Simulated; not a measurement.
# Simulated STM of W(110)-(rectangular two-atom cell)-Cl, longbridge site, part 2 of 3

Wanted: filled- and empty-state images of W(110)-(rectangular two-atom cell)-Cl, longbridge site.

Plane-wave DFT, PBEsol, built-in PAW (the session's first sound run).

So far, work function, upper face (eV): step 2 (relaxing the slab) 4.11.

### 3. Band densities for the images

This step: plane-wave DFT, PBEsol, built-in PAW; Tersoff-Hamann images.

In the Tersoff-Hamann model the current follows the density of the states between the Fermi level and the bias, at the tip's place. That density is a faint tail, so the mesh is dense, empty bands are added and converged tightly, and narrow windows give the spectrum.

The input, input.yaml:

```yaml
crystal:
  lattice:
    - [4.4689148571, 0.0, 0.0]
    - [0.0, 3.16, 0.0]
    - [0.0, 0.0, 25.8832768707]
  atoms:
    - { symbol: W, position: [0.0, 0.0, 0.328397368] }
    - { symbol: W, position: [0.5, 0.5, 0.328397368] }
    - { symbol: W, position: [0.0, 0.5, 0.4147255961] }
    - { symbol: W, position: [0.5, 0.0, 0.4147255961] }
    - { symbol: W, position: [0.0, 0.0, 0.4992441293] }
    - { symbol: W, position: [0.5, 0.5, 0.5022306098] }
    - { symbol: W, position: [0.0, 0.5, 0.5845810332] }
    - { symbol: W, position: [0.5, 0.0, 0.5841893934] }
    - { symbol: Cl, position: [0.0, 0.0, 0.6603881488] }
kpoints:
  mp_grid: { grid: [14, 20, 1] }
hamiltonian:
  xc: pbesol
scf:
  occupations: { method: fermi_dirac, width: 0.05 }
  convergence: { dr2_threshold: 1.0e-09 }
  n_extra_bands: 20
efield:
  axis: 3
  dipole_correction: true
  ramp_position: 0.97
  ramp_width: 0.06
output:
  band_densities:
    - { e_range: [-0.3, 0] }
    - { e_range: [-1.0, 0] }
    - { e_range: [-2.0, 0] }
    - { e_range: [0, 0.3] }
    - { e_range: [0, 1.0] }
    - { e_range: [0, 2.0] }
    - { e_range: [-2.0, -1.8] }
    - { e_range: [-1.8, -1.6] }
    - { e_range: [-1.6, -1.4] }
    - { e_range: [-1.4, -1.2] }
    - { e_range: [-1.2, -1.0] }
    - { e_range: [-1.0, -0.8] }
    - { e_range: [-0.8, -0.6] }
    - { e_range: [-0.6, -0.4] }
    - { e_range: [-0.4, -0.2] }
    - { e_range: [-0.2, 0.0] }
    - { e_range: [0.0, 0.2] }
    - { e_range: [0.2, 0.4] }
    - { e_range: [0.4, 0.6] }
    - { e_range: [0.6, 0.8] }
    - { e_range: [0.8, 1.0] }
    - { e_range: [1.0, 1.2] }
    - { e_range: [1.2, 1.4] }
    - { e_range: [1.4, 1.6] }
    - { e_range: [1.6, 1.8] }
    - { e_range: [1.8, 2.0] }
  band_residual_tolerance: 0.0001
  dos: { projected: true, e_range: [-5, 4] }
  write_potential: true
  write_density: true
  volumetric_format: npy
```

On the command line:

```bash
> dft run input.yaml --threads 2 --pin off --max-ram 3072MiB --backend cpu --events-out ev --progress --plain --runs-dir out
```

Numbers of over 12 decimals in the logs are rounded to 6 here.

The log of the run:

```text
[...]
Crystal: 9 atoms, lattice volume = 365.518 Å³
Basis set: ecut = 420 eV, 7163 PW (Γ)
Bands: 80, of which v1, the nominal top of the filled ones, is band 60 counted from 1 (59 counted from 0)
Symmetry: 4 space group operations
[...]
k-points: 88 of 280
[...]
SCF iter   1: F=—  HF=-83109.305815 eV  |F-HF|=—  |Δ(HF+E_count)|=         —  Δρ=8.61e-3  dr2=3.16e0  ethr=1.77e-3  p=0.030 e·Å  D=1.50e-2 V/Å  ΔV_dip=-0.39 eV  dr2_dipole=3.19e-2  V_vac-E_F(+/−)=4.80/5.19 eV  ⟨swp⟩=8.6  Hψ=33269  notcnv=0  defer=244
[...]
SCF iter  11: F=-83109.160608 eV  HF=-83109.160608 eV  |F-HF|=5.82e-11  |Δ(HF+E_count)|=  5.38e-10  Δρ=1.33e-7  dr2=1.93e-10  ethr=1.00e-12  p=0.071 e·Å  D=3.53e-2 V/Å  ΔV_dip=-0.91 eV  dr2_dipole=8.54e-13  V_vac-E_F(+/−)=4.13/5.04 eV  ⟨swp⟩=17.9  Hψ=27810  notcnv=0
SCF 1 converged in 11 iterations: F = -83109.160608 eV  dr2 = 1.93e-10
[...]
NSCF: frozen V_eff on 8 k-points
efield: sawtooth ramp at fractional position 0.9700 (kept from the solve that this one continues, or follows in the run), width 0.0600; the density the first Hamiltonian is built on has a dipole p = 0.071 e·Å; the dipole correction subtracts the counter field D = 3.53e-2 V/Å, which shifts the + side's vacuum level by -0.91 eV against the − side's; the planar-averaged density in the ramp window peaks in size at 2.8e-6 e/Å³
[...]
SCF converged after 11 iterations
Free energy (F): -83109.160608 eV
[...]
Internal energy: -83109.111950 eV  (E = F + TS)
E sigma→0 (E₀):  -83109.136279 eV
Entropy (-TS):   -0.048658 eV (-5.406 meV/atom)
Fermi energy:    5.532801 eV
Dipole field:    D = 0.035295 V/Å  (p = 0.071295 e·Å, saw-weighted, corrected)
Work function:   Φ+ = 4.1253 eV   Φ− = 5.0389 eV
[...]
--- Band table (eV; the first three rows and the last of 88) ---
  k-point 0: bands = [... 56 lower, 4.6909, 5.3479, 5.7067, 6.2436, 6.3999, 6.4018, 6.6858, 6.9206, ... 16 higher]
  k-point 1: bands = [... 56 lower, 4.7639, 5.3656, 5.6453, 6.2259, 6.3549, 6.3778, 6.7597, 6.9925, ... 16 higher]
  k-point 2: bands = [... 56 lower, 4.8625, 5.3693, 5.4692, 6.0727, 6.3077, 6.5330, 6.9336, 7.0155, ... 16 higher]
  k-point 87: bands = [... 56 lower, 5.7521, 6.3178, 6.3288, 6.9878, 7.2814, 7.2847, 7.3248, 7.3676, ... 16 higher]
--- Band densities, each state counted as filled ---
  window                                       electrons  max residual (eV)  cut levels
  e_range: [-0.3, 0]                            1.814286             4.2e-6           0
  e_range: [-1, 0]                              5.350000             4.2e-6           0
  e_range: [-2, 0]                             13.557143             4.2e-6           0
  e_range: [0, 0.3]                             1.764286             2.5e-5           0
  e_range: [0, 1]                               7.171429             3.5e-5           0
  e_range: [0, 2]                              17.164286             3.5e-5           0
  e_range: [-2, -1.8]                           1.892857             3.1e-6           0
  e_range: [-1.8, -1.6]                         1.742857             3.3e-6           0
  e_range: [-1.6, -1.4]                         2.128571             3.3e-6           0
  e_range: [-1.4, -1.2]                         1.228571             3.0e-6           0
  e_range: [-1.2, -1]                           1.214286             3.2e-6           0
  e_range: [-1, -0.8]                           0.928571             3.0e-6           0
  e_range: [-0.8, -0.6]                         1.142857             3.4e-6           0
  e_range: [-0.6, -0.4]                         0.921429             3.2e-6           0
  e_range: [-0.4, -0.2]                         0.964286             3.3e-6           0
  e_range: [-0.2, 0]                            1.392857             4.2e-6           0
  e_range: [0, 0.2]                             1.107143             1.8e-5           0
  e_range: [0.2, 0.4]                           1.271429             2.7e-5           0
  e_range: [0.4, 0.6]                           1.635714             3.4e-5           0
  e_range: [0.6, 0.8]                           1.542857             3.5e-5           0
  e_range: [0.8, 1]                             1.614286             3.3e-5           0
  e_range: [1, 1.2]                             1.792857             3.5e-5           0
  e_range: [1.2, 1.4]                           1.978571             3.5e-5           0
  e_range: [1.4, 1.6]                           1.892857             3.3e-5           0
  e_range: [1.6, 1.8]                           2.292857             3.4e-5           0
  e_range: [1.8, 2]                             2.035714             3.4e-5           0
```

It took 6.9 min on 2 threads of Arm Neoverse N1, shared host; peak memory 2.5 GiB.

In the SCF lines HF is the Harris–Foulkes energy and dr2 the Hartree energy of the density residual, in eV; the loop may stop once dr2 is under the threshold and the program's other checks hold. Hψ counts applications of the Hamiltonian.

This step gave:

```yaml
energy_at_zero_smearing: -83109.1363 eV
work_function_upper_face: 4.125 eV
work_function_lower_face: 5.039 eV
dipole_along_the_normal: 0.07129 e·Å
decay_constant_at_minus_0p3_v: 1.165 Å⁻¹
decay_constant_at_minus_1_v: 1.188 Å⁻¹
decay_constant_at_minus_2_v: 1.202 Å⁻¹
decay_constant_at_plus_0p3_v: 1.138 Å⁻¹
decay_constant_at_plus_1_v: 1.075 Å⁻¹
decay_constant_at_plus_2_v: 0.9709 Å⁻¹
step_between_the_vacuum_levels: -0.9135 eV
```

Tip height over the top atom over a1 and a2. Constant current at the density 4.406e-06 e/Å^3, sample bias +0.3 V.

Ten even steps from '_' (3.34 Å) to '@' (3.63 Å):
```
@@@@@@@@@@%%####**++====--::::::::::--====++**####%%@@@@@@@@
@@@@@@@@%%%%####**++==----::::::::::----==++**####%%%%@@@@@@
@@@@@@@@%%%%##****++==----::::::::::----==++****##%%%%@@@@@@
@@@@@@%%%%####**++++==--::::......::::--==++++**####%%%%@@@@
%%%%%%%%####****++==----::::......::::----==++****####%%%%%%
%%%%%%######**++++==--::::..........::::--==++++**######%%%%
%%########****++====--::......__......::--====++****########
########****++++==--::::....______....::::--==++++****######
####******++++====--::....__________....::--====++++******##
**********++++==----::....__________....::----==++++********
********++++====--::::..______________..::::--====++++******
********++++====--::::..______________..::::--====++++******
********++++====--::::..______________..::::--====++++******
**********++++==----::....__________....::----==++++********
####******++++====--::....__________....::--====++++******##
########****++++==--::::....______....::::--==++++****######
%%########****++====--::......__......::--====++****########
%%%%%%######**++++==--::::..........::::--==++++**######%%%%
%%%%%%%%####****++==----::::......::::----==++****####%%%%%%
@@@@@@%%%%####**++++==--::::......::::--==++++**####%%%%@@@@
@@@@@@@@%%%%##****++==----::::::::::----==++****##%%%%@@@@@@
@@@@@@@@%%%%####**++==----::::::::::----==++**####%%%%@@@@@@
@@@@@@@@@@%%####**++====--::::::::::--====++**####%%@@@@@@@@
@@@@@@@@@@%%####**++====--::::::::::--====++**####%%@@@@@@@@
```
Columns: a1 from 0 to 0.967; rows upwards: a2 from 0 to 0.958.

Tip height over the top atom over a1 and a2. Constant current at the density 8.343e-05 e/Å^3, sample bias +2 V.

Ten even steps from '0' (3.27 Å) to '9' (3.66 Å):
```
999998776544322222344567789999
999988776544322222344567788999
999988766543322222334566788999
999888766543222122234566788899
998887765443221112234456778889
888877665433211111233456677888
888777655432211011223455677788
887776654332110001123345667778
777766554322100000122345566777
777766544321100000112344566777
777666544321100000112344566677
777666544321000000012344566677
777666544321100000112344566677
777766544321100000112344566777
777766554322100000122345566777
887776654332110001123345667778
888777655432211011223455677788
888877665433211111233456677888
998887765443221112234456778889
999888766543222122234566788899
999988766543322222334566788999
999988776544322222344567788999
999998776544322222344567789999
999998776544322222344567789999
```
Columns: a1 from 0 to 0.967; rows upwards: a2 from 0 to 0.958.

Tip height over the top atom over a1 and a2. Constant current at the density 6.641e-06 e/Å^3, sample bias -0.3 V.

Ten even steps from '_' (3.27 Å) to '@' (3.66 Å):
```
@@@@@@@@@@%%####**++==--::::......::::--==++**####%%@@@@@@@@
@@@@@@@@%%%%####**++==--::::......::::--==++**####%%%%@@@@@@
@@@@@@@@%%%%##****++==--::::......::::--==++****##%%%%@@@@@@
@@@@@@%%%%%%##**++++==--::..........::--==++++**##%%%%%%@@@@
@@@@@@%%%%####**++==----::..........::----==++**####%%%%@@@@
@@%%%%%%%%##****++==--::::....__....::::--==++****##%%%%%%%%
%%%%%%%%####**++++==--::....______....::--==++++**####%%%%%%
%%%%%%######**++====--::....______....::--====++**######%%%%
%%%%%%####****++==--::::..__________..::::--==++****####%%%%
%%%%######**++++==--::....__________....::--==++++**######%%
%%########**++++==--::....__________....::--==++++**########
########****++++==--::....__________....::--==++++****######
%%########**++++==--::....__________....::--==++++**########
%%%%######**++++==--::....__________....::--==++++**######%%
%%%%%%####****++==--::::..__________..::::--==++****####%%%%
%%%%%%######**++====--::....______....::--====++**######%%%%
%%%%%%%%####**++++==--::....______....::--==++++**####%%%%%%
@@%%%%%%%%##****++==--::::....__....::::--==++****##%%%%%%%%
@@@@@@%%%%####**++==----::..........::----==++**####%%%%@@@@
@@@@@@%%%%%%##**++++==--::..........::--==++++**##%%%%%%@@@@
@@@@@@@@%%%%##****++==--::::......::::--==++****##%%%%@@@@@@
@@@@@@@@%%%%####**++==--::::......::::--==++**####%%%%@@@@@@
@@@@@@@@@@%%####**++==--::::......::::--==++**####%%@@@@@@@@
@@@@@@@@@@%%####**++==--::::......::::--==++**####%%@@@@@@@@
```
Columns: a1 from 0 to 0.967; rows upwards: a2 from 0 to 0.958.

Tip height over the top atom over a1 and a2. Constant current at the density 1.352e-05 e/Å^3, sample bias -2 V.

Ten even steps from '0' (3.23 Å) to '9' (3.67 Å):
```
999998776543221112234567789999
999988776543221112234567788999
999988766543211111234566788999
999988765543211111234556788999
999887765433211011233456778899
999887765432210001223456778899
998887665432110001123456678889
888877655432110001123455677888
888877654432100000123445677888
888877654332100000123345677888
888776654322100000122345667788
888776654322100000122345667788
888776654322100000122345667788
888877654332100000123345677888
888877654432100000123445677888
888877655432110001123455677888
998887665432110001123456678889
999887765432210001223456778899
999887765433211011233456778899
999988765543211111234556788999
999988766543211111234566788999
999988776543221112234567788999
999998776543221112234567789999
999998776543221112234567789999
```
Columns: a1 from 0 to 0.967; rows upwards: a2 from 0 to 0.958.

Density over a1 and a2. Constant height 3.5 Å over the top atom, sample bias +0.3 V.

Ten even steps from '_' (3.18 × 1e-6 e/Å³) to '@' (6.09 × 1e-6 e/Å³):
```
@@@@@@@@%%##****++==--::::..........::::--==++****##%%@@@@@@
@@@@@@%%%%##**++++==--::::..........::::--==++++**##%%%%@@@@
@@@@%%%%####**++====--::::..........::::--====++**####%%%%@@
%%%%%%%%##****++==----::..............::----==++****##%%%%%%
%%%%######**++====--::::......__......::::--====++**######%%
######****++++==----::......______......::----==++++****####
##******++++====--::::....__________....::::--====++++******
******++++====----::....______________....::----====++++****
**++++++++====--::::....______________....::::--====++++++++
++++++++====----::::....______________....::::----====++++++
++++++======----::....__________________....::----======++++
++++++======--::::....__________________....::::--======++++
++++++======----::....__________________....::----======++++
++++++++====----::::....______________....::::----====++++++
**++++++++====--::::....______________....::::--====++++++++
******++++====----::....______________....::----====++++****
##******++++====--::::....__________....::::--====++++******
######****++++==----::......______......::----==++++****####
%%%%######**++====--::::......__......::::--====++**######%%
%%%%%%%%##****++==----::..............::----==++****##%%%%%%
@@@@%%%%####**++====--::::..........::::--====++**####%%%%@@
@@@@@@%%%%##**++++==--::::..........::::--==++++**##%%%%@@@@
@@@@@@@@%%##****++==--::::..........::::--==++****##%%@@@@@@
@@@@@@@@%%####**++==--::::..........::::--==++**####%%@@@@@@
```
Columns: a1 from 0 to 0.967; rows upwards: a2 from 0 to 0.958.

Table of local density of states 4 A over the top atom by energy, zero at the Fermi level; values in e/(Å³ eV):

```csv
energy (eV),mean over the cell,over Cl (atom 9),over W (atom 7)
-1.90,4.2e-7,6.7e-7,5.8e-7
-1.70,4.0e-7,4.9e-7,4.3e-7
-1.50,3.1e-7,4.4e-7,4.0e-7
-1.30,4.9e-7,6.1e-7,5.1e-7
-1.10,4.0e-7,6.5e-7,4.7e-7
-0.90,8.7e-7,1.3e-6,1.1e-6
-0.70,2.8e-6,4.1e-6,3.6e-6
-0.50,2.3e-6,3.5e-6,3.3e-6
-0.30,4.6e-6,6.7e-6,6.1e-6
-0.10,7.7e-6,1.1e-5,9.2e-6
0.10,4.9e-6,6.2e-6,5.4e-6
0.30,6.5e-6,7.3e-6,6.3e-6
0.50,1.3e-5,1.4e-5,1.3e-5
0.70,1.1e-5,1.3e-5,1.2e-5
0.90,9.5e-6,1.3e-5,1.1e-5
1.10,1.1e-5,1.5e-5,1.3e-5
1.30,1.3e-5,1.9e-5,1.4e-5
1.50,1.4e-5,2.0e-5,1.7e-5
1.70,4.1e-5,5.6e-5,4.8e-5
1.90,3.4e-5,4.2e-5,3.8e-5
```

States from 0 to 2 eV. The planar mean of the window's density by height over the top atom:

```csv
height over the top atom (Å),planar mean of the window's density (e/Å³)
1.50,0.00435
1.75,0.00263
2.00,0.00160
2.25,9.7e-4
2.50,5.9e-4
2.75,3.6e-4
3.00,2.2e-4
3.25,1.4e-4
3.50,8.3e-5
3.75,5.1e-5
4.00,3.1e-5
4.25,1.9e-5
4.50,1.2e-5
4.75,7.4e-6
5.00,4.6e-6
5.25,2.9e-6
5.50,1.8e-6
5.75,1.1e-6
6.00,7.1e-7
6.25,4.5e-7
6.50,2.9e-7
6.75,1.8e-7
7.00,1.2e-7
```

Projected DOS per atom over height of the atomic layer and energy from the Fermi level. Layers: W2 W2 W2 W2 Cl from below.

Values in states/eV, 22 rows by 5 columns, each cell a mean:
```
0.85 0.73 0.71 0.55 0.06
1.00 1.04 0.99 0.66 0.05
1.46 1.78 1.81 1.16 0.09
1.45 1.26 1.29 1.31 0.12
1.29 1.15 1.19 1.35 0.17
1.10 1.27 1.15 1.50 0.23
1.09 0.98 1.02 1.43 0.25
0.99 0.79 0.76 1.18 0.24
1.02 0.67 0.63 1.12 0.25
0.93 0.51 0.42 0.87 0.21
0.95 0.37 0.34 0.68 0.18
1.00 0.37 0.37 0.62 0.13
1.18 0.44 0.42 0.80 0.11
1.81 0.82 0.72 0.99 0.12
1.48 1.00 1.07 1.20 0.15
1.22 1.21 1.10 1.13 0.18
1.34 1.35 1.15 1.20 0.19
1.02 1.61 1.61 1.05 0.17
0.51 0.94 1.12 0.75 0.19
0.61 0.76 0.84 0.75 0.70
0.90 0.90 0.95 0.79 0.95
0.67 1.05 1.01 0.66 0.86
```
Columns: height of the atomic layer (Å) from 8.5 to 17.1 (not evenly spaced); rows upwards: energy from the Fermi level (eV) from -4.97 to 3.92.

(Continued in part 3 of 3.)

[Logs are printed without paths, hosts, clocks, repeated set-up lines and the standing remarks that a program may print on its own settings, such as how far it seeks lower states.]

[Hosts, paths, dates, database ids (printed as entryN), source tags and the programs' standing remarks are cut or masked in the printed files.]
